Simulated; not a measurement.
# How settings change the result for generalised stacking fault on (111) (glide set) of a Ge-Sn solid solution (48 atoms), part 2 of 2

Aim: see how far forces, energy and pressure of generalised stacking fault on (111) (glide set) of a Ge-Sn solid solution (48 atoms) move when the settings change, and what each change costs. A setting counts as converged where the r.m.s. difference of forces stays under 1 % of the r.m.s. force.

Kohn-Sham DFT, PBE, PAW (set soft_2), plane waves.

The cell: 34 Ge and 14 Sn. The host structure and its lattice constant were typed by rule, without a check against the phase diagram.

So far. Step 8 (Support functions medium): Forces differ from the reference by 1.7 meV/Å r.m.s., 0.078 % of their size, well within a tolerance of 1 %; the energy by -1.4 meV/atom. It took 58 s and 13 cycles; the reference's time can't be set against it, since the two runs asked for unlike analyses. Step 9 (Other settings): Forces differ from the reference by 35 meV/Å r.m.s., 1.6 % of their size; the pressure by +1.2 GPa.

### Step 12. Structure statistics

These statistics describe the geometry on which the runs were made.

Density 5.56 g/cm³, 25.71 Å³ an atom.

Pair distribution functions g(r), in bins of 0.1 Å:

| r (Å) | total | Ge-Ge | Ge-Sn | Sn-Sn |
| --- | --- | --- | --- | --- |
| 1.95 | 0.00 | 0.00 | 0.00 | 0.00 |
| 2.05 | 0.79 | 0.79 | 0.96 | 0.00 |
| 2.15 | 0.00 | 0.00 | 0.00 | 0.00 |
| 2.25 | 0.00 | 0.00 | 0.00 | 0.00 |
| 2.35 | 0.00 | 0.00 | 0.00 | 0.00 |
| 2.45 | 0.00 | 0.00 | 0.00 | 0.00 |
| 2.55 | 11.00 | 10.70 | 11.40 | 10.80 |
| 2.65 | 0.48 | 0.71 | 0.00 | 1.40 |
| 2.75 | 0.00 | 0.00 | 0.00 | 0.00 |
| 2.85 | 0.00 | 0.00 | 0.00 | 0.00 |
| 2.95 | 0.00 | 0.00 | 0.00 | 0.00 |
| 3.05 | 0.00 | 0.00 | 0.00 | 0.00 |
| 3.15 | 0.34 | 0.34 | 0.42 | 0.00 |
| 3.25 | 0.00 | 0.00 | 0.00 | 0.00 |
| 3.35 | 0.00 | 0.00 | 0.00 | 0.00 |
| 3.45 | 0.00 | 0.00 | 0.00 | 0.00 |
| 3.55 | 0.00 | 0.00 | 0.00 | 0.00 |
| 3.65 | 0.00 | 0.00 | 0.00 | 0.00 |
| 3.75 | 0.00 | 0.00 | 0.00 | 0.00 |
| 3.85 | 0.00 | 0.00 | 0.00 | 0.00 |
| 3.95 | 0.44 | 0.21 | 0.79 | 0.00 |
| 4.05 | 0.00 | 0.00 | 0.00 | 0.00 |
| 4.15 | 12.70 | 12.50 | 13.80 | 9.21 |
| 4.25 | 0.42 | 0.28 | 0.57 | 0.55 |
| 4.35 | 0.32 | 0.36 | 0.33 | 0.00 |
| 4.45 | 0.00 | 0.00 | 0.00 | 0.00 |
| 4.55 | 0.04 | 0.08 | 0.00 | 0.00 |
| 4.65 | 0.32 | 0.32 | 0.19 | 0.94 |
| 4.75 | 0.27 | 0.30 | 0.18 | 0.45 |
| 4.85 | 7.78 | 7.29 | 8.77 | 5.90 |
| 4.95 | 1.37 | 1.47 | 1.11 | 2.07 |
| 5.05 | 0.27 | 0.27 | 0.33 | 0.00 |
| 5.15 | 0.00 | 0.00 | 0.00 | 0.00 |
| 5.25 | 0.15 | 0.18 | 0.15 | 0.00 |
| 5.35 | 0.09 | 0.06 | 0.15 | 0.00 |
| 5.45 | 0.28 | 0.28 | 0.28 | 0.33 |
| 5.55 | 0.06 | 0.00 | 0.14 | 0.00 |
| 5.65 | 0.00 | 0.00 | 0.00 | 0.00 |
| 5.75 | 0.10 | 0.10 | 0.12 | 0.00 |
| 5.85 | 1.90 | 1.97 | 1.73 | 2.32 |
| 5.95 | 1.21 | 1.35 | 1.05 | 1.14 |
| 6.05 | 0.30 | 0.33 | 0.28 | 0.27 |
| 6.15 | 0.00 | 0.00 | 0.00 | 0.00 |
| 6.25 | 0.09 | 0.09 | 0.11 | 0.00 |

Bonds by pair of elements; cutoffs follow the first minimum of g(r), held within bounds set by covalent radii, and pairs that aren't listed don't count as bonded:

| pair A-B | cutoff (Å) | bonds | mean length (Å) | spread (Å) | shortest (Å) | B about A | A about B |
| --- | --- | --- | --- | --- | --- | --- | --- |
| Ge-Ge | 2.93 | 46 | 2.54 | 0.103 | 2.08 | 2.71 | 2.71 |
| Ge-Sn | 3.03 | 38 | 2.53 | 0.109 | 2.07 | 1.12 | 2.71 |
| Sn-Sn | 2.84 | 8 | 2.57 | 0.04 | 2.54 | 1.14 | 1.14 |

How many atoms have how many bonded neighbours:

| element | mean | 3 | 4 |
| --- | --- | --- | --- |
| Ge | 3.82 | 6 | 28 |
| Sn | 3.86 | 2 | 12 |

Rings of the network by King's shortest-path rule, up to 12 atoms, one path for each pair of neighbours; H, halogens, alkali and alkaline-earth atoms are left out, and the last column divides by all other atoms, bonded or not:

| ring size (atoms) | rings | per network atom |
| --- | --- | --- |
| 6 | 75 | 1.56 |
| 8 | 6 | 0.125 |

First main peaks of g(r), for some of the pairs, lie near 2.56 Å (Ge-Ge), 2.55 Å (Ge-Sn) and 2.57 Å (Sn-Sn). Counting bonds as in the table, 82 % of Ge atoms have 4 and 86 % of Sn atoms have 4 bonded neighbours. Rings of 6 atoms are the most common (93 % of those counted); sizes run from 6 to 8.

The surroundings of Ge48, which has 3 bonded neighbours where the commonest count for Ge is 4, nearest first, numbered as they follow in the input and with coordinates relative to it.

| atom | x | y | z | distance (Å) | bonds | Löwdin charge (e) | Fx | Fy | Fz (eV/Å) |
| --- | --- | --- | --- | --- | --- | --- | --- | --- | --- |
| Ge48 | 0.00 | 0.00 | 0.00 | 0.00 | 3 | 0.03 | -4.81 | 3.18 | -2.35 |
| Ge21 | 1.38 | -1.22 | 0.97 | 2.08 | 3 | -0.09 | 4.52 | -3.49 | 1.04 |
| Ge47 | -0.02 | -0.01 | -2.54 | 2.54 | 4 | 0.03 | 0.03 | 0.04 | -0.06 |
| Ge1 | -0.69 | 2.40 | 0.96 | 2.68 | 3 | -0.05 | 5.00 | -3.11 | 1.11 |
| Ge9 | -2.78 | -1.22 | 0.95 | 3.19 | 3 | -0.08 | 8.48 | -6.56 | 5.04 |
| Sn22 | 1.38 | -1.23 | 3.51 | 3.97 | 4 | 0.26 | 1.35 | 1.13 | -0.69 |
| Ge38 | 2.05 | 3.59 | 0.02 | 4.14 | 3 | -0.09 | -8.51 | 6.36 | -4.71 |
| Ge36 | 2.07 | 1.20 | -3.38 | 4.14 | 4 | -0.05 | -0.93 | 0.40 | -0.51 |
| Sn40 | 4.16 | -0.01 | 0.02 | 4.16 | 3 | 0.17 | -7.59 | 4.95 | -2.62 |
| Ge38 | 2.05 | -3.62 | 0.02 | 4.17 | 3 | -0.09 | -8.51 | 6.36 | -4.71 |

The column of bonds counts only the pairs Ge-Ge within 2.93 Å, Ge-Sn within 3.03 Å, Sn-Sn within 2.84 Å; other neighbours, such as metal atoms beside each other in a compound, aren't counted, and periodic images can show an atom twice.

### Step 13. Outcome

```
free energy per atom        : -4799.0046 eV/atom
density                     : 5.559 g/cm³
pressure                    : 7.513 GPa
r.m.s. force component      : 2.175 eV/Å
wall time of the 8 DFT runs : 6.6 min
```

In words: No finished run tests a higher cutoff or a denser k-mesh on its own, so convergence there is open, and in a cell without a clear gap sampling can be the largest error. Of the numerical variants, support functions medium (0.078 %) and support functions high (0.13 %) stay within 1 % of the reference; cutoff 250 eV (3.2 %) and cutoff 200 eV (7.6 %) lie over 1 %. Among the changes of functional, dispersion, potentials or spin set against this reference that can be judged, dispersion D3(BJ) moves the forces most, by 51 meV/Å r.m.s. (2.3 %). Left aside here: hamiltonian.xc = "revpbe", scf.eigensolver.kind = "davidson", scf.occupations.method = "cold" and scf.occupations.width = 0.1 (35 meV/Å). At 48 atoms the fastest of the runs at a preset level, support functions medium, takes roughly 2.1 times the time of plane waves (whose run also made extra analyses, so the like-for-like ratio is larger), in 13 SCF cycles against 10. Differences between support functions and plane waves include what basis error the plane-wave run still has.

Counting bands leaves a spacing of only 0.030 eV (on the run's k-points), which the smearing bridges: 2 levels are partly filled by over 2 %, so a gap, if any, is small at this level. Forces differ by site in this geometry: Ge atoms with 3 neighbours bear 7.9 eV/Å on average, against 1.1 eV/Å for those with 4. Counting bonds as in the table, 82 % of Ge atoms have 4 and 86 % of Sn atoms have 4 bonded neighbours.

What to keep in mind: The geometry was built by rule, was displaced at random and isn't relaxed at this level: its force components are 2.2 eV/Å r.m.s. The pressure of 7.5 GPa belongs to a cell and atoms that aren't relaxed at this level.

Wall times in the study that this comes from, which may hold more runs than are used here (Sn7Ge17, 48 atoms, k-mesh 2×2×1), all on 8 threads of Intel Xeon Platinum 8488C (Sapphire Rapids), shared host:

| run | level | cutoff | wall time |
| --- | --- | --- | --- |
| SCF and DOS | PBE | 420 eV | 27 s |
| SCF and DOS (altered settings) | PBE | 200 eV | 12 s |
| SCF | PBE, high-accuracy support functions | 420 eV | 3.2 min |
| SCF and DOS | PBE+D3(BJ) | 420 eV | 26 s |
| SCF and DOS | RPBE | 420 eV | 28 s |
| SCF and DOS (altered settings) | PBE | 250 eV | 14 s |
| SCF | PBE, medium-accuracy support functions | 420 eV | 58 s |
| SCF and DOS | revPBE | 420 eV | 39 s |

[Logs are printed without paths, hosts, clocks, repeated set-up lines and the standing remarks that a program may print on its own settings, such as how far it seeks lower states.]

[Hosts, paths, dates, database ids (printed as entryN), source tags and the programs' standing remarks are cut or masked in the printed files.]
